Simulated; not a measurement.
# From contact to tunnelling in a linear Bi-P chain, part 4 of 4

Aim: how does the conductance of a linear Bi-P chain fall as one bond is opened?

DFT PBE, plane waves, PAW; relaxation of a chain's period (the session's first sound run).

So far, conductance of the junction (G₀): step 4 (the open system, stretch of the bond -0.2 Å) 2.93; step 9 (stretch of the bond 1.8 Å) 0.224; step 11 (stretch of the bond 2.5 Å) 0.0454; step 12 (stretch of the bond 3.3 Å) 0.00721; step 13 (stretch of the bond 4.2 Å) 9.0e-4.

## Step 16: A repeat with changed settings

This step: DFT PBE, plane waves, PAW; transmission of a junction in a chain; changed: output.transmission.e_range = [1, -1], scf.max_iter = 100.

The input of the transmission run (1.2 Å) is made doubtful on purpose.

File input.yaml:

```yaml
crystal:
  lattice:
    - [7.5, 0.0, 0.0]
    - [0.0, 7.5, 0.0]
    - [0.0, 0.0, 31.5516694125]
  atoms:
    - { symbol: Bi, position: [0.5, 0.5, 0.0] }
    - { symbol: P, position: [0.5, 0.5, 0.080163929] }
    - { symbol: Bi, position: [0.5, 0.5, 0.160327858] }
    - { symbol: P, position: [0.5, 0.5, 0.240491787] }
    - { symbol: Bi, position: [0.5, 0.5, 0.320655716] }
    - { symbol: P, position: [0.5, 0.5, 0.400819645] }
    - { symbol: Bi, position: [0.5, 0.5, 0.519016426] }
    - { symbol: P, position: [0.5, 0.5, 0.599180355] }
    - { symbol: Bi, position: [0.5, 0.5, 0.679344284] }
    - { symbol: P, position: [0.5, 0.5, 0.759508213] }
    - { symbol: Bi, position: [0.5, 0.5, 0.839672142] }
    - { symbol: P, position: [0.5, 0.5, 0.919836071] }
kpoints:
  mp_grid: { grid: [1, 1, 4] }
scf:
  occupations: { method: fermi_dirac, width: 0.05 }
  max_iter: 100
hamiltonian:
  xc: pbe
output:
  transmission:
    e_range: [1, -1]
    de: 0.035
    kmesh: [1, 1]
    reduced_basis: true
    leads: [[10, 0]]
  dos: { projected: true, e_range: [-4, 3] }
  write_potential: true
  write_density: true
  volumetric_format: npy
```

Launch:

```
$ dft run input.yaml --threads 4 --pin off --max-ram 8192MiB --backend cpu --events-out ev --progress --plain --runs-dir out
```

Numbers of over 12 decimals in the logs are rounded to 6 here.

What it wrote:

```text
Error: invalid value for `output.transmission.e_range`: [1, -1] eV must be finite with min < max
```

It took 0.04 s on 4 threads of Intel Xeon 6975P-C (Granite Rapids), shared host; peak memory 0.099 GiB.

The input was rejected at the start.

The program's message: “Error: invalid value for `output.transmission.e_range`: [1, -1] eV must be finite with min < max”

The change that led to it: output.transmission.e_range = [1, -1].

## Step 17: A repeat with changed settings: output.transmission.temperature = 400.0

This step: DFT PBE, plane waves, PAW; transmission of a junction in a chain; changed: output.transmission.temperature = 400.0.

The atoms of the transmission run (1.2 Å) are kept and the input is varied, to see whether the result depends on it.

input.yaml, as its differences from that of step 16:

```diff
@@ -22,3 +22,2 @@
   occupations: { method: fermi_dirac, width: 0.05 }
-  max_iter: 100
 hamiltonian:
@@ -27,3 +26,3 @@
   transmission:
-    e_range: [1, -1]
+    e_range: [-2, 2]
     de: 0.035
@@ -32,2 +31,3 @@
     leads: [[10, 0]]
+    temperature: 400.0
   dos: { projected: true, e_range: [-4, 3] }
```

What it wrote:

```text
[...]
Crystal: 12 atoms, lattice volume = 1774.781 Å³
Basis set: ecut = 420 eV, 34665 PW (Γ)
Bands: 72, of which v1, the nominal top of the filled ones, is band 60 counted from 1 (59 counted from 0)
Symmetry: 8 space group operations
[...]
k-points: 3 of 4 (time reversal used)
[...]
SCF iter   1: F=—  HF=-78897.125305 eV  |F-HF|=—  |Δ(HF+E_count)|=         —  Δρ=3.23e-3  dr2=3.01e0  ethr=1.77e-3  ⟨swp⟩=7.3  Hψ=918  notcnv=0
[...]
SCF iter  12: F=-78897.017303 eV  HF=-78897.017303 eV  |F-HF|=3.57e-8  |Δ(HF+E_count)|=   2.08e-9  Δρ=6.15e-7  dr2=4.29e-8  ethr=8.33e-11  ⟨swp⟩=6.0  Hψ=562  notcnv=0
SCF 1 converged in 12 iterations: F = -78897.017303 eV  dr2 = 4.29e-8
[...]
transmission: 40 of 240 steps passed
transmission: 80 of 240 steps passed
[...]
transmission: 240 of 240 steps passed
[...]
SCF converged after 12 iterations
Free energy (F): -78897.017303 eV
[...]
Internal energy: -78896.886388 eV  (E = F + TS)
E sigma→0 (E₀):  -78896.951845 eV
Entropy (-TS):   -0.130914 eV (-10.910 meV/atom)
Fermi energy:    -2.364507 eV
[...]
--- Band table (eV) ---
  k-point 0: bands = [... 56 lower, -2.9160, -2.9160, -2.5820, -2.4903, -2.4903, -1.9540, -1.9540, -1.5792, ... 8 higher]
  k-point 1: bands = [... 56 lower, -2.9504, -2.9504, -2.4405, -2.4405, -2.3318, -2.0224, -2.0224, -1.5108, ... 8 higher]
  k-point 2: bands = [... 56 lower, -2.9843, -2.9843, -2.3827, -2.3827, -2.0926, -2.0926, -2.0735, -1.4425, ... 8 higher]
--- Transmission ---
  basis      : 497 plane waves across, 40 finite elements along
  points     : 1, standing for a mesh of 1 x 1
[...]
filled         : 2.0 meV over the level at which it is neutral
    channels       : 3.000000e0 a spin
[...]
junction   : crystal 0 to crystal 0, 1.96 to 28.46 Å
    transmission   : 8.117969e-1 a spin
[...]
conductance    : 1.1084e14 S/m² at 400 K (1.1084e14 on every other energy)
[...]
resistance     : 6.6012e-3 Ω µm² beyond half of each lead's own
```

Wall time 32 s (4 threads); peak memory 2 GiB.

This step gave:

- energy at zero smearing: -78896.9518 eV
- transmission at the energy nearest the Fermi level, one spin: 0.8118
- step of the lead's Hamiltonian: 91.1 meV
- conductance of the lead as this run defines it: 2.999 G₀
- conductance of the junction: 0.8047 G₀

Transmission, one spin against energy, zero at the Fermi level:

```tsv
energy (eV)	transmission, one spin
-2.00	0.252
-1.90	0.259
-1.79	0.279
-1.69	0.301
-1.58	0.318
-1.48	0.339
-1.37	0.366
-1.23	0.400
-1.12	0.417
-1.02	0.427
-0.92	0.435
-0.81	0.445
-0.70	0.451
-0.60	0.370
-0.49	0.345
-0.39	0.350
-0.28	0.355
-0.18	0.669
-0.07	0.777
-0.01	0.812
0.07	0.825
0.17	0.815
0.28	0.788
0.38	0.757
0.48	0.731
0.59	0.713
0.69	0.704
0.80	0.702
0.91	0.706
1.01	0.712
1.11	0.717
1.22	0.717
1.36	0.701
1.47	0.672
1.57	0.622
1.68	0.536
1.78	0.358
1.89	0.208
1.99	0.172
```

It took 32 s against 33 s for the run it varies, and the conductance is 0.805 G₀ against 0.809 G₀.

The two runs compared:

```tsv
quantity	this run	the run it varies	difference
conductance of the lead as this run defines it (G₀)	2.9995	3.0000	-5.1e-4
conductance of the junction (G₀)	0.80468	0.80853	-0.00385
```

## Step 18: What came out

* conductance, bond stretched by -0.2 Å: 2.93 G₀
* conductance, bond stretched by 0.3 Å: 2.79 G₀
* conductance, bond stretched by 0.7 Å: 1.91 G₀
* conductance, bond stretched by 1.2 Å: 0.809 G₀
* conductance, bond stretched by 1.8 Å: 0.224 G₀
* conductance, bond stretched by 2.5 Å: 0.0454 G₀
* conductance, bond stretched by 3.3 Å: 0.00721 G₀
* conductance, bond stretched by 4.2 Å: 9.0e-4 G₀
* mean slope of −ln G over the 4 widest gaps: 2.30 per Å, one decade in 1.00 Å

**Reading.** The conductance falls from 2.93 G₀ to 9.0e-4 G₀ as the bond goes from -0.2 to 4.2 Å of stretch. If the last points tunnel through a flat barrier, the slope of 2.30 per Å, fitted over the 4 widest gaps, answers to an apparent barrier of 5.0 eV; this is no work function, since the chain's confinement and orbital character enter. The other bonds were kept at the relaxed length, so the jump to contact of a real chain is absent. Transport is coherent and elastic here: the atoms are frozen, so scattering by vibrations plays no part. Spin-orbit coupling is left out, which matters for the bands of heavy atoms. In 9 runs the program finds the step of the lead's Hamiltonian too large, so longer leads may change the transmission. One term of the program's error estimate for a conductance, of a junction or of the perfect wire, reaches 22 % in this session.

[Logs are printed without paths, hosts, clocks, repeated set-up lines and the standing remarks that a program may print on its own settings, such as how far it seeks lower states.]

[Hosts, paths, dates, database ids (printed as entryN), source tags and the programs' standing remarks are cut or masked in the printed files.]
